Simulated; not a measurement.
# Be chain started as a zigzag under tension and compression, part 4 of 4

Wanted: energy, moment and open channels of the Be chain started as a zigzag from 12 % compression to 30 % stretch.

DFT PBE, plane waves, PAW; relaxation of a chain's period (the session's first sound run).

So far, conductance of the lead as this run defines it (G₀): step 4 (the chain at a fixed length, period over the relaxed period …) 3.50; step 10 (period over the relaxed period 1, k-mesh 1×1×38) 3.00; step 12 (period over the relaxed period 1.04, k-mesh 1×1×36) 3.00; step 14 (period over the relaxed period 1.08, k-mesh 1×1×35) 3.00; step 16 (period over the relaxed period 1.13, k-mesh 1×1×33) 2.99.

### Step 18. The chain at a fixed length, period over the relaxed period 1.2, k-mesh 1×1×31

This step: DFT PBE, plane waves, PAW; channels and complex bands of a perfect chain.

The period is set to 1.2 times the relaxed one: the two rows can move towards or away from each other, so bond angles take up part of the strain.

input.yaml reads:

```yaml
crystal:
  lattice:
    - [9.0, 0.0, 0.0]
    - [0.0, 7.5, 0.0]
    - [0.0, 0.0, 2.5916561156]
  atoms:
    - { symbol: Be, position: [0.4091757374, 0.5, 0.0], spin: 0.06 }
    - { symbol: Be, position: [0.5908242626, 0.5, 0.5], spin: 0.06 }
magnetization:
  spin_polarized: true
kpoints:
  mp_grid: { grid: [1, 1, 31] }
scf:
  occupations: { method: fermi_dirac, width: 0.05 }
hamiltonian:
  xc: pbe
output:
  transmission:
    e_range: [-2, 2]
    de: 0.035
    kmesh: [1, 1]
    reduced_basis: true
    leads: [[0, 0]]
  stress: true
```

Command:

```
$ dft run input.yaml --threads 4 --pin off --max-ram 8192MiB --backend cpu --events-out ev --progress --plain --runs-dir out
```

Numbers of over 12 decimals in the logs are rounded to 6 here.

What it wrote:

```text
[...]
Crystal: 2 atoms, lattice volume = 174.937 Å³
Basis set: ecut = 420 eV, 3443 PW (Γ)
Bands: 7, of which v1, the nominal top of the filled ones, is band 2 counted from 1 (1 counted from 0)
Symmetry: 8 space group operations
[...]
k-points: 16 of 31
[...]
Starting moments: Σ|m| = 0.12 μB on 2 of 2 sites
[...]
--- Transmission ---
  basis      : 595 plane waves across, 4 finite elements along
  points     : 1, standing for a mesh of 1 x 1
[...]
crystal 0  : Be2, at the sites [0, 0], period 2.5917 Å: whole cells are its period
[...]
filled         : 9.2 meV over the level at which it is neutral
    channels       : 1.000000e0 up, 2.000000e0 down
[...]
[key lines of the parts left out:]
SCF converged after 18 iterations
Magnetization: 0.5117 μB (2.2559 up, 1.7441 down)
Free energy (F): -181.394001 eV
Fermi energy:    -3.048442 eV
P = ⅓ Tr σ = -1.3476 GPa (-13.476 kbar)
```

Elapsed: 29 s, on 4 threads of Arm Neoverse V2, shared host; peak memory 0.49 GiB.

At the computed energy nearest the Fermi level there are 1 spin-up and 2 spin-down channels, and the thermal average gives 1.60 G₀. The change of length costs 0.511 eV a cell and leaves an absolute moment of 0.51 μB a cell.

### Step 19. Strain along the wire, period over the relaxed period 1.3, k-mesh 1×1×29

This step: DFT PBE, plane waves, PAW; relaxation at a fixed period.

The period is set to 1.3 times the relaxed one and the atoms relax within it: the two rows can move towards or away from each other, so bond angles take up part of the strain.

The cell differs from the one that the last finished run ended in (c 2.592 → 2.808 Å).

input.yaml, the sections that differ from step 18:

```yaml
crystal:
  lattice:
    - [9.0, 0.0, 0.0]
    - [0.0, 7.5, 0.0]
    - [0.0, 0.0, 2.8076274586]
  atoms:
    - { symbol: Be, position: [0.402522054, 0.5, 0.0], spin: 0.5 }
    - { symbol: Be, position: [0.597477946, 0.5, 0.5], spin: 0.5 }
kpoints:
  mp_grid: { grid: [1, 1, 29] }
relax:
  max_steps: 40
# magnetization, scf, hamiltonian: as in step 18
# output: removed
```

What it wrote:

```text
[...]
Crystal: 2 atoms, lattice volume = 189.515 Å³
Basis set: ecut = 420 eV, 3727 PW (Γ), exchange–correlation on 128×108×40 points (8 copies of the dense FFT grid, shifted against one another)
Bands: 7, of which v1, the nominal top of the filled ones, is band 2 counted from 1 (1 counted from 0)
Symmetry: 8 space group operations
[...]
k-points: 15 of 29
[...]
--- Forces (eV/Å), atoms counted from 1 ---
  atom   1  Be    -0.00122825     0.00000000     0.00000000
  atom   2  Be     0.00122825     0.00000000     0.00000000
  max |Σ_I F_I| component: 2.17e-19 eV/Å
--- Relaxed structure (4 steps of the walk, 4 accepted, 0 SCFs on fresh bases) ---
  F+E_penalty+E_count = -180.99884142 eV   max|allowed force component| = 1.228e-3 eV/Å
  atoms:
    - { symbol: Be, position: [0.414275, 0.5, 0.0] }
    - { symbol: Be, position: [0.585725, 0.5, 0.5] }
[key lines of the parts left out:]
SCF converged after 2 iterations
Magnetization: 0.4386 μB (2.2193 up, 1.7807 down)
Free energy (F): -180.998841 eV
Fermi energy:    -3.085128 eV
```

It took 3.9 s on 4 threads; peak memory 0.39 GiB.

The relaxation ends 43 meV an atom lower, with a largest force component of 0.0012 eV/Å.

### Step 20. The series together

Times are for 4 threads of Arm Neoverse V2, shared host. Results by setting:

```tsv
no.	period over the relaxed period	k-mesh	free energy less the lowest (eV)	total moment (μB)	time	memory (GiB)
1	0.88	1×1×43	0.3858	0.2650	3.6 s	0.35
2	0.92	1×1×41	0.1602	0	4 s	0.36
3	0.96	1×1×39	0.03669	0	3.7 s	0.35
4	1	1×1×38	0	0	2.7 s	0.36
5	1.04	1×1×36	0.03167	0	4.6 s	0.36
6	1.08	1×1×35	0.1121	0	4.2 s	0.36
7	1.13	1×1×33	0.2602	0	9.6 s	0.37
8	1.2	1×1×31	0.5110	0.5117	4 s	0.37
9	1.3	1×1×29	0.9061	0.4386	3.9 s	0.39
```

### Step 21. At a set period, period over the relaxed period 1.3, k-mesh 1×1×29

This step: DFT PBE, plane waves, PAW; channels and complex bands of a perfect chain.

The period is set to 1.3 times the relaxed one: the two rows can move towards or away from each other, so bond angles take up part of the strain.

input.yaml, the sections that differ from step 19:

```yaml
crystal:
  lattice:
    - [9.0, 0.0, 0.0]
    - [0.0, 7.5, 0.0]
    - [0.0, 0.0, 2.8076274586]
  atoms:
    - { symbol: Be, position: [0.4142748503, 0.5, 0.0], spin: 0.05 }
    - { symbol: Be, position: [0.5857251497, 0.5, 0.5], spin: 0.05 }
output:
  transmission:
    e_range: [-2, 2]
    de: 0.035
    kmesh: [1, 1]
    reduced_basis: true
    leads: [[0, 0]]
  stress: true
# magnetization, kpoints, scf, hamiltonian: as in step 19
# relax: removed
```

What it wrote:

```text
[...]
Crystal: 2 atoms, lattice volume = 189.515 Å³
Basis set: ecut = 420 eV, 3727 PW (Γ)
Bands: 7, of which v1, the nominal top of the filled ones, is band 2 counted from 1 (1 counted from 0)
Symmetry: 8 space group operations
[...]
k-points: 15 of 29
[...]
Starting moments: Σ|m| = 0.1 μB on 2 of 2 sites
[...]
--- Transmission ---
  basis      : 595 plane waves across, 4 finite elements along
  points     : 1, standing for a mesh of 1 x 1
[...]
crystal 0  : Be2, at the sites [0, 0], period 2.8076 Å: whole cells are its period
[...]
filled         : 7.8 meV over the level at which it is neutral
    channels       : 1.000000e0 up, 2.000000e0 down
[...]
[key lines of the parts left out:]
SCF converged after 15 iterations
Magnetization: 0.4386 μB (2.2193 up, 1.7807 down)
Free energy (F): -180.998831 eV
Fermi energy:    -3.085218 eV
P = ⅓ Tr σ = -1.3872 GPa (-13.872 kbar)
```

Run time: 22 s. Hardware: 4 threads; peak memory 0.45 GiB.

Open channels of the lead against energy, zero at the Fermi level:

```tsv
energy (eV)	spin up	spin down
-2.00	1	1
-1.90	1	1
-1.79	1	1
-1.69	1	1
-1.58	1	1
-1.48	1	1
-1.37	1	1
-1.23	1	1
-1.12	1	1
-1.02	2	1
-0.92	2	1
-0.81	2	1
-0.70	2	2
-0.60	2	2
-0.49	2	2
-0.39	2	2
-0.28	2	2
-0.18	3	2
-0.07	3	2
-0.01	1	2
0.07	1	2
0.17	1	2
0.28	1	1
0.38	1	1
0.48	1	1
0.59	1	1
0.69	1	1
0.80	1	1
0.91	1	1
1.01	1	1
1.11	1	1
1.22	1	1
1.36	2	1
1.47	2	1
1.57	2	2
1.68	2	2
1.78	2	2
1.89	2	2
1.99	4	2
```

At the computed energy nearest the Fermi level there are 1 spin-up and 2 spin-down channels, and the thermal average gives 1.58 G₀. The change of length costs 0.907 eV a cell and leaves an absolute moment of 0.44 μB a cell.

### Step 22. Side by side

Times are for 4 threads of Arm Neoverse V2, shared host. The series side by side:

```tsv
no.	period over the relaxed period	conductance of the lead as this run defines it (G₀)	absolute moment (μB)	energy at zero smearing less the lowest (eV)	time	memory (GiB)
1	0.88	3.504	0.2651	0.3860	25 s	0.54
2	0.92	3.170	0	0.1612	23 s	0.48
3	0.96	3.000	0	0.03711	25 s	0.46
4	1	3.000	0	0	25 s	0.46
5	1.04	3.000	0	0.03296	25 s	0.46
6	1.08	2.999	0	0.1137	24 s	0.45
7	1.13	2.994	9.80e-4	0.2636	32 s	0.5
8	1.2	1.605	0.5117	0.5107	29 s	0.49
9	1.3	1.581	0.4386	0.9067	22 s	0.45
```

### Step 23. The same system on other settings

This step: DFT PBE, plane waves, PAW; channels and complex bands of a perfect chain; changed: kpoints.mp_grid = "mp_grids", scf.max_iter = 100.

The input of the run at the relaxed period is made doubtful on purpose.

input.yaml, the sections that differ from step 21:

```yaml
crystal:
  lattice:
    - [9.0, 0.0, 0.0]
    - [0.0, 7.5, 0.0]
    - [0.0, 0.0, 2.1597134297]
  atoms:
    - { symbol: Be, position: [0.4024224086, 0.5, 0.0], spin: 0.5 }
    - { symbol: Be, position: [0.5975775914, 0.5, 0.5], spin: 0.5 }
kpoints:
  mp_grids: { grid: [1, 1, 38] }
scf:
  occupations: { method: fermi_dirac, width: 0.05 }
  max_iter: 100
# magnetization, hamiltonian, output: as in step 21
```

What it wrote:

```text
Error: YAML parse error: error: line 12 column 3: unknown field `mp_grids`, expected one of mp_grid, list, band_path, initial_grid, further_shifts
  --> <input>:12:3
   |
10 |   spin_polarized: true
11 | kpoints:
12 |   mp_grids: { grid: [1, 1, 38] }
   |   ^ unknown field `mp_grids`, expected one of mp_grid, list, band_path, initial_grid, further_shifts
13 | scf:
14 |   occupations: { method: fermi_dirac, width: 0.05 }
   |
```

Run time: 0.01 s. Hardware: 4 threads; peak memory 0.06 GiB.

The input was rejected at the start.

The program's message: “Error: YAML parse error: error: line 12 column 3: unknown field `mp_grids`, expected one of mp_grid, list, band_path, initial_grid, further_shifts”

A key was misspelt on purpose.

### Step 24. What came out

```yaml
relaxed_cell_length: 2.160 Å
conductance_at_period_x_0p88: 3.50 G₀
conductance_at_period_x_1p0: 3.00 G₀
conductance_at_period_x_1p13: 2.99 G₀
conductance_at_period_x_1p3: 1.58 G₀
absolute_moment_at_period_x_0p88: 0.265 μB
absolute_moment_at_period_x_1p0: 0 μB
absolute_moment_at_period_x_1p3: 0.439 μB
```

In words: The conductance goes from 3.50 G₀ at the shortest period to 1.58 G₀ at the longest, while the magnetic state changes too. At the relaxed period it forms two rows 1.75 Å apart, with 2.06 Å between atoms of unlike rows and 2.16 Å along a row: a strip of triangles. Transport is coherent and elastic here: the atoms are frozen, so scattering by vibrations plays no part. No search over magnetic orders was made; another may lie lower.

[Logs are printed without paths, hosts, clocks, repeated set-up lines and the standing remarks that a program may print on its own settings, such as how far it seeks lower states.]

[Hosts, paths, dates, database ids (printed as entryN), source tags and the programs' standing remarks are cut or masked in the printed files.]
